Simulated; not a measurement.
# 1T-VS2 monolayer in a perpendicular field, part 2 of 3

Aim: how the 1T-VS2 monolayer screens a field along its normal, and what the field does to its bands. A positive field points along +c.

Plane-wave DFT, PBE-D3(BJ), built-in PAW (set soft_1); PAW set soft_1.

So far. Step 2 (Relaxing the slab): The lattice constant a goes from 3.170 to 3.141 Å.

## (3) Single point, field 0

A sawtooth potential applies the field, turning back in the middle of the vacuum. With the dipole correction the typed value is the field outside the slab. The induced dipole is small, so the SCF threshold is tight.

The cell differs from the one that the last finished run ended in (c 37.448 → 20.954 Å).

The input, input.yaml:

```yaml
crystal:
  lattice:
    - [3.1407874215, 0.0, 0.0]
    - [-1.5703937108, 2.7200016949, 0.0]
    - [0.0, 0.0, 20.9538012825]
  atoms:
    - { symbol: S, position: [0.6666666667, 0.3333333333, 0.4295163383], spin: -0.01 }
    - { symbol: V, position: [0.0, 0.0, 0.5], spin: 0.19 }
    - { symbol: S, position: [0.3333333333, 0.6666666667, 0.5704836617], spin: -0.01 }
magnetization:
  spin_polarized: true
kpoints:
  mp_grid: { grid: [18, 18, 1] }
  band_path:
    path: [[0, 0, 0], [0.5, 0, 0], [0.33333333, 0.33333333, 0], [0, 0, 0]]
    npoints: 16
hamiltonian:
  xc: pbe
  dispersion: d3bj
  pseudopotentials: { kind: paw, paw: { folder: soft_1 } }
scf:
  occupations: { method: fermi_dirac, width: 0.02585 }
  convergence: { dr2_threshold: 1.0e-10 }
efield:
  axis: 3
  dipole_correction: true
  ramp_position: 0.97
  ramp_width: 0.06
  amplitude: 0
output:
  dos: { projected: true, e_range: [-6, 5] }
  write_potential: true
  write_density: true
  volumetric_format: npy
  elf: true
```

The run is started by

```
> dft run input.yaml --threads 2 --pin off --max-ram 3072MiB --backend cpu --events-out ev --progress --plain --runs-dir out
```

Numbers of over 12 decimals in the logs are rounded to 6 here.

What it wrote:

```text
[...]
Crystal: 3 atoms, lattice volume = 179.007 Å³
Basis set: ecut = 420 eV, 3467 PW (Γ)
Bands: 17, of which v1, the nominal top of the filled ones, is band 13 counted from 1 (12 counted from 0)
Symmetry: 6 space group operations
k-points: 37 of 324 (time reversal used)
[...]
Starting moments: Σ|m| = 0.21 μB on 3 of 3 sites
[...]
SCF iter   1: F=—  HF=-4718.820731 eV  |F-HF|=—  |Δ(HF+E_count)|=         —  Δρ=1.45e-2 (↑1.45e-2 ↓1.18e-2)  dr2=1.87e0  dr2_m=1.19e-2  M=0.046 μB ∫|m|=0.065 μB  β_m=0.41  ethr=3.10e-3  p=0.000 e·Å  D=2.44e-14 V/Å  ΔV_dip=-0.00 eV  dr2_dipole=6.25e-10  V_vac-E_F(+/−)=5.84/5.84 eV  ⟨swp⟩=13.0  Hψ=10820  notcnv=0
[...]
efield: sawtooth ramp at fractional position 0.9700 (set: `efield.ramp_position`, or a place that a band, a saddle search or an elastic batch's reference lends), width 0.0600; the density the first Hamiltonian is built on has a dipole p = 0.000 e·Å; the dipole correction subtracts the counter field D = 2.44e-14 V/Å, which shifts the + side's vacuum level by -0.00 eV against the − side's; the planar-averaged density in the ramp window peaks in size at 8.2e-6 e/Å³
[...]
SCF iter   2: F=—  HF=-4719.157608 eV  |F-HF|=—  |Δ(HF+E_count)|=   3.37e-1  Δρ=7.27e-3 (↑6.85e-3 ↓7.27e-3)  dr2=3.92e-1  dr2_m=8.07e-4  M=0.155 μB ∫|m|=0.174 μB  β_m=0.41  ethr=3.10e-3  p=0.000 e·Å  D=3.22e-6 V/Å  ΔV_dip=-0.00 eV  dr2_dipole=6.20e-11  V_vac-E_F(+/−)=5.38/5.38 eV  ⟨swp⟩=2.3  Hψ=2590  notcnv=0  defer=6
density mixer auto → msr1: a metal under ldos (density of states about μ 1.00 of a free-electron gas's, 12 screened modes)
SCF iter   3: F=—  HF=-4719.893486 eV  |F-HF|=—  |Δ(HF+E_count)|=   7.36e-1  Δρ=5.05e-3 (↑3.72e-3 ↓5.05e-3)  dr2=5.17e-2  dr2_m=1.72e-2  M=0.306 μB ∫|m|=0.344 μB  β_m=0.71  ethr=1.57e-3  p=0.000 e·Å  D=7.68e-7 V/Å  ΔV_dip=-0.00 eV  dr2_dipole=1.24e-10  V_vac-E_F(+/−)=5.12/5.12 eV  ⟨swp⟩=3.2  Hψ=2686  notcnv=0  defer=6
[...]
SCF iter  12: F=-4720.034574 eV  HF=-4720.034574 eV  |F-HF|=1.64e-11  |Δ(HF+E_count)|=  5.46e-12  Δρ=4.63e-8 (↑4.63e-8 ↓4.53e-8)  dr2=2.52e-11  dr2_m=4.62e-13  M=0.397 μB ∫|m|=0.512 μB  ethr=1.00e-12  p=0.000 e·Å  D=1.32e-7 V/Å  ΔV_dip=-0.00 eV  dr2_dipole=3.63e-17  V_vac-E_F(+/−)=5.44/5.44 eV  ⟨swp⟩=2.6  Hψ=4122  notcnv=0
SCF 1 converged in 12 iterations: F = -4720.034574 eV  dr2 = 2.52e-11
[...]
NSCF: frozen V_eff on 49 k-points
efield: sawtooth ramp at fractional position 0.9700 (kept from the solve that this one continues, or follows in the run), width 0.0600; the density the first Hamiltonian is built on has a dipole p = 0.000 e·Å; the dipole correction subtracts the counter field D = 1.32e-7 V/Å, which shifts the + side's vacuum level by -0.00 eV against the − side's; the planar-averaged density in the ramp window peaks in size at 8.1e-6 e/Å³
SCF converged after 12 iterations
Magnetization: 0.3967 μB (12.6984 up, 12.3016 down)
Absolute magnetization: 0.5117 μB (∫|ρ↑−ρ↓|, with the PAW one-centre terms)
[...]
Per-site moments (μB) at R_I (Å): [(-0.016087, 0.964705), (0.351642, 0.964705), (-0.016087, 0.964705)]
Free energy (F): -4720.034574 eV
[...]
Internal energy: -4720.031357 eV  (E = F + TS)
E sigma→0 (E₀):  -4720.032966 eV
Entropy (-TS):   -0.003217 eV (-1.072 meV/atom)
Fermi energy:    -1.229880 eV
Dipole field:    D = 0.000000 V/Å  (p = 0.000000 e·Å, saw-weighted, corrected)
Work function:   Φ+ = 5.4415 eV   Φ− = 5.4415 eV
Levels:          The Fermi level and band energies are counted from a zero that moves with the ramp; work functions are not
[...]
--- Band table (eV; the first three rows and the last of 74) ---
  k-point 0 ↑: bands = [... 9 lower, -3.4967, -1.5228, -1.5228, -1.3296, -0.6600, -0.6600, 2.1908, 2.1908]
  k-point 1 ↑: bands = [... 9 lower, -3.2909, -1.7559, -1.6717, -1.3815, -0.5948, -0.5374, 2.0068, 2.1495]
  k-point 2 ↑: bands = [... 9 lower, -3.0313, -2.3854, -1.9617, -1.4392, -0.4843, -0.3277, 1.6049, 2.0526]
  k-point 36 ↓: bands = [... 9 lower, -4.7076, -4.1760, -4.1760, -0.0318, -0.0318, 0.0087, 1.6880, 1.6880]
```

Run time: 24 s. Hardware: 2 threads of Arm Neoverse V1, shared host; peak memory 0.56 GiB; 48 s of CPU time.

In the SCF lines HF is the Harris–Foulkes energy and dr2 the Hartree energy of the density residual, in eV; the loop may stop once dr2 is under the threshold and the program's other checks hold. Hψ counts applications of the Hamiltonian.

Numbers from this step:

```
energy at zero smearing   : -4720.0330 eV
total moment              : 0.3967 μB
site moments              : -0.01609, 0.3516, -0.01609 μB
work function, upper face : 5.442 eV
dipole along the normal   : 1.22e-7 e·Å
```

Running mean over a fixed 2.8 Å (it still follows the layers) of the planar mean; the ramp of the sawtooth is left out. Electron's electrostatic potential energy less the Fermi level against z:

```
z (Å)  electron's electrostatic potential energy less the Fermi level (eV)
 2.91                                                                 5.44
 3.35                                                                 5.44
 3.78                                                                 5.44
 4.07                                                                 5.44
 4.51                                                                 5.44
 4.95                                                                 5.44
 5.38                                                                 5.44
 5.82                                                                 5.42
 6.11                                                                 5.39
 6.55                                                                 5.24
 6.98                                                                 4.63
 7.42                                                                 2.90
 7.86                                                                0.635
 8.29                                                                -1.44
 8.59                                                                -2.79
 9.02                                                                -5.32
 9.46                                                                -7.81
 9.89                                                                -9.03
10.33                                                                -9.09
10.62                                                                -9.09
11.06                                                                -9.03
11.50                                                                -7.81
11.93                                                                -5.32
12.37                                                                -2.79
12.66                                                                -1.44
13.10                                                                0.635
13.53                                                                 2.90
13.97                                                                 4.63
14.41                                                                 5.24
14.84                                                                 5.39
15.13                                                                 5.42
15.57                                                                 5.44
16.01                                                                 5.44
16.44                                                                 5.44
16.88                                                                 5.44
17.17                                                                 5.44
17.61                                                                 5.44
18.04                                                                 5.44
```

The density of states has structure finer than the step of the table below, so its rows give means over 0.25 eV, whole bins alone (the curve runs from -6 to 1.99 eV). Peaks (eV: height): total -4.950: 11.0, -3.660: 5.69, -2.640: 5.46, -2.420: 6.50, 0.860: 10.5, 1.250: 14.8, 1.690: 7.29; up -4.980: 4.74, -3.660: 4.47, -3.490: 3.41, -3.050: 2.69, -2.750: 3.15, 0.860: 10.00, 1.250: 4.41; down -4.950: 9.10, -3.520: 3.71, -2.640: 4.30, -2.420: 4.73, 0.200: 3.37, 1.250: 10.4, 1.690: 7.29.

Density of states against energy, zero at the Fermi level; means over each step; values in states/eV a cell:

```
energy (eV)  total      up   down
      -5.75  0.833   0.425  0.408
      -5.50   1.36   0.727  0.631
      -5.25   1.55   0.749  0.806
      -5.00   4.85    2.24   2.61
      -4.75   2.74    1.36   1.38
      -4.50   1.46   0.775  0.682
      -4.25   1.50   0.637  0.862
      -4.00   1.88    1.08  0.799
      -3.75   3.06    1.88   1.18
      -3.50   3.12    1.26   1.86
      -3.25   2.53    1.34   1.20
      -3.00   3.85    1.95   1.90
      -2.75   3.77    1.83   1.95
      -2.50   3.12    1.37   1.75
      -2.25   2.46    1.20   1.26
      -2.00   2.11    1.06   1.05
      -1.75   2.20    1.08   1.11
      -1.50   1.94   0.974  0.971
      -1.25   1.50   0.733  0.766
      -1.00  0.681   0.361  0.319
      -0.75  0.806   0.578  0.228
      -0.50   1.31   0.808  0.501
      -0.25   2.02    1.35  0.669
       0.00   1.50   0.628  0.876
       0.25   1.79   0.459   1.33
       0.50  0.827   0.331  0.495
       0.75   3.26    2.75  0.511
       1.00   4.28    2.55   1.73
       1.25   5.55    2.36   3.19
       1.50   1.32  0.0624   1.26
       1.75   2.22       0   2.22
```

Projected DOS per atom over height of the atomic layer and energy from the Fermi level. Layers: S V S from below.

Values in states/eV, 22 rows by 3 columns, each cell a mean:
```
0.07 1.11 0.07
0.16 1.61 0.16
0.65 3.93 0.65
0.49 2.02 0.49
0.13 0.91 0.13
0.20 1.31 0.20
0.22 1.28 0.22
0.15 0.56 0.15
0.28 0.34 0.28
0.75 0.37 0.75
0.89 0.38 0.89
0.93 0.44 0.93
1.24 0.90 1.24
1.17 1.37 1.17
0.90 0.81 0.90
1.10 0.91 1.10
0.61 0.48 0.61
0.59 0.38 0.59
0.96 0.57 0.96
1.39 0.60 1.39
0.54 0.36 0.54
0.30 0.21 0.30
```
Columns: height of the atomic layer (Å) from 9 to 12.0; rows upwards: energy from the Fermi level (eV) from -5.96 to 1.96.

Projected DOS per atom, spin up over height of the atomic layer and energy from the Fermi level. Layers: S V S from below.

Ten even steps from '_' (0.00 states/eV) to '@' (1.92 states/eV), each cell a mean:
```
______
__::__
..@@..
::%%::
__..__
__::__
__==__
__::__
__..__
......
::..::
::..::
--::--
------
::::::
::::::
......
......
::..::
--..--
......
______
```
Columns: height of the atomic layer (Å) from 9 to 12.0; rows upwards: energy from the Fermi level (eV) from -5.96 to 1.96.

Projected DOS per atom, spin down over height of the atomic layer and energy from the Fermi level. Layers: S V S from below.

Ten even steps from '0' (0.06 states/eV) to '9' (2.00 states/eV), each cell a mean:
```
050
050
191
010
020
030
010
000
000
101
202
202
323
222
111
222
101
101
212
313
000
000
```
Columns: height of the atomic layer (Å) from 9 to 12.0; rows upwards: energy from the Fermi level (eV) from -5.96 to 1.96.

Deep bands are left out, so band numbers here count from the lowest band kept and differ from the log's. Electronic bands along the path, in eV, zero at the Fermi level; # counts the bands kept:

```
  point  up #5  up #6  up #7  up #8  down #5  down #6  down #7  down #8
      Γ  -0.29  -0.29  -0.10   0.57     0.09     0.09     0.31     0.53
halfway  -1.68  -1.27  -0.57   0.99    -1.66    -1.14    -0.21     1.34
      M  -2.46  -1.17  -1.00   0.85    -2.44    -1.19    -0.68     1.25
halfway  -2.85  -2.56   0.05   0.94    -2.80    -2.52     0.34     1.31
      K  -3.01  -3.01   0.77   0.86    -2.95    -2.95     1.20     1.20
halfway  -2.57  -1.55  -0.09   0.70    -2.46    -1.52     0.31     0.92
      Γ  -0.29  -0.29  -0.10   0.57     0.09     0.09     0.31     0.53
```

Site moment by atom:

```
atom  site moment (μB)
  S1            -0.016
  V2             0.352
  S3            -0.016
```

Spin density in the ca plane at fractional y = 0.000, with atoms of V within 0.2 Å of it.

Ten even steps from '0' (-0.01 e/Å³) to '9' (0.40 e/Å³), each cell a mean:
```
00000000000000000000001475210000000000000000
00000000000000000000000121000000000000000000
00000000000000000000000000000000000000000000
00000000000000000000000000000000000000000000
00000000000000000000000000000000000000000000
00000000000000000000000000000000000000000000
00000000000000000000001243100000000000000000
00000000000000000000002698410000000000000000
```
Columns run along c (16.0 Å, from fractional 0.08 to 0.85 of the cell), rows up along a (3.1 Å). Atoms in or near the plane, at fractional coordinates: V at (0.50, 0.00).

Valence density in the ca plane at fractional y = 0.000, with atoms of V within 0.2 Å of it. It is the smooth field of the valence electrons, not physical close to the nuclei.

Ten steps, logarithmic in the rise over the least value, from '0' (0 e/Å³) to '9' (14 e/Å³), each cell a mean:
```
00000000000000000001124798621100000000000000
00000000000000000011223465322110000000000000
00000000000000000012332222233221000000000000
00000000000000000122332212233321000000000000
00000000000000000012332222233321000000000000
00000000000000000012222333222210000000000000
00000000000000000001123687522110000000000000
00000000000000000000124899621100000000000000
```
Columns run along c (16.0 Å, from fractional 0.08 to 0.85 of the cell), rows up along a (3.1 Å). Atoms in or near the plane, at fractional coordinates: V at (0.50, 0.00).

ELF in the ca plane at fractional y = 0.000, with atoms of V within 0.2 Å of it. It is the smooth field of the valence electrons, not physical close to the nuclei.

Ten even steps from '0' (0.00) to '9' (0.79), each cell a mean:
```
00000000000000000001213788512210000000000000
00000000000000000135652354246542100000000000
00000000000000002578996211489986310000000000
00000000000000014799998534799998631000000000
00000000000000013689998423699998520000000000
00000000000000001357874222268764200000000000
00000000000000000012332687423321000000000000
00000000000000000001113888611100000000000000
```
Columns run along c (16.0 Å, from fractional 0.08 to 0.85 of the cell), rows up along a (3.1 Å). Atoms in or near the plane, at fractional coordinates: V at (0.50, 0.00).

The work function of the upper face is 5.44 eV.

## (4) Atoms held, field 0.1 V/Å

Edit input.yaml of step 3 so:

```diff
@@ -26,7 +26,6 @@
   dipole_correction: true
-  ramp_position: 0.97
-  ramp_width: 0.06
-  amplitude: 0
+  ramp_position: 0.9403
+  ramp_width: 0.1193
+  amplitude: 0.1
 output:
-  dos: { projected: true, e_range: [-6, 5] }
   write_potential: true
@@ -34,2 +33 @@
   volumetric_format: npy
-  elf: true
```

What it wrote:

```text
[...]
Crystal: 3 atoms, lattice volume = 179.007 Å³
Basis set: ecut = 420 eV, 3467 PW (Γ)
Bands: 17, of which v1, the nominal top of the filled ones, is band 13 counted from 1 (12 counted from 0)
Symmetry: 6 space group operations
k-points: 37 of 324 (time reversal used)
[...]
Starting moments: Σ|m| = 0.21 μB on 3 of 3 sites
[...]
k-point 0 ↑: bands = [... 9 lower, -3.4971, -1.5231, -1.5231, -1.3299, -0.6604, -0.6604, 2.1905, 2.1905]
  k-point 1 ↑: bands = [... 9 lower, -3.2913, -1.7562, -1.6720, -1.3818, -0.5951, -0.5377, 2.0064, 2.1493]
  k-point 2 ↑: bands = [... 9 lower, -3.0317, -2.3857, -1.9620, -1.4395, -0.4847, -0.3280, 1.6046, 2.0523]
  k-point 36 ↓: bands = [... 9 lower, -4.7079, -4.1867, -4.1660, -0.0324, -0.0318, 0.0084, 1.6860, 1.6894]
[key lines of the parts left out:]
SCF converged after 12 iterations
Magnetization: 0.3968 μB (12.6984 up, 12.3016 down)
Free energy (F): -4720.035754 eV
Fermi energy:    -1.230181 eV
Dipole field:    D = 0.023855 V/Å  (p = 0.023598 e·Å, saw-weighted, corrected)
```

The job ended after 24 s (2 threads; peak memory 0.56 GiB; 48 s of CPU time).

The dipole is 0.0236 e·Å.

(Part 2 of 3 ends here.)

[Logs are printed without paths, hosts, clocks, repeated set-up lines and the standing remarks that a program may print on its own settings, such as how far it seeks lower states.]

[Hosts, paths, dates, database ids (printed as entryN), source tags and the programs' standing remarks are cut or masked in the printed files.]

[Maps of the electrostatic potential energy from the program leave out the sawtooth potential of an applied field or a dipole correction, so their vacuum need not be flat; planar profiles and work functions include it.]

[The density of states shown here was stored with 400 of the rows of the run's finer table, so its peaks can read low, often by over a quarter, or be missed, and its means over a window can be off by a tenth or more.]
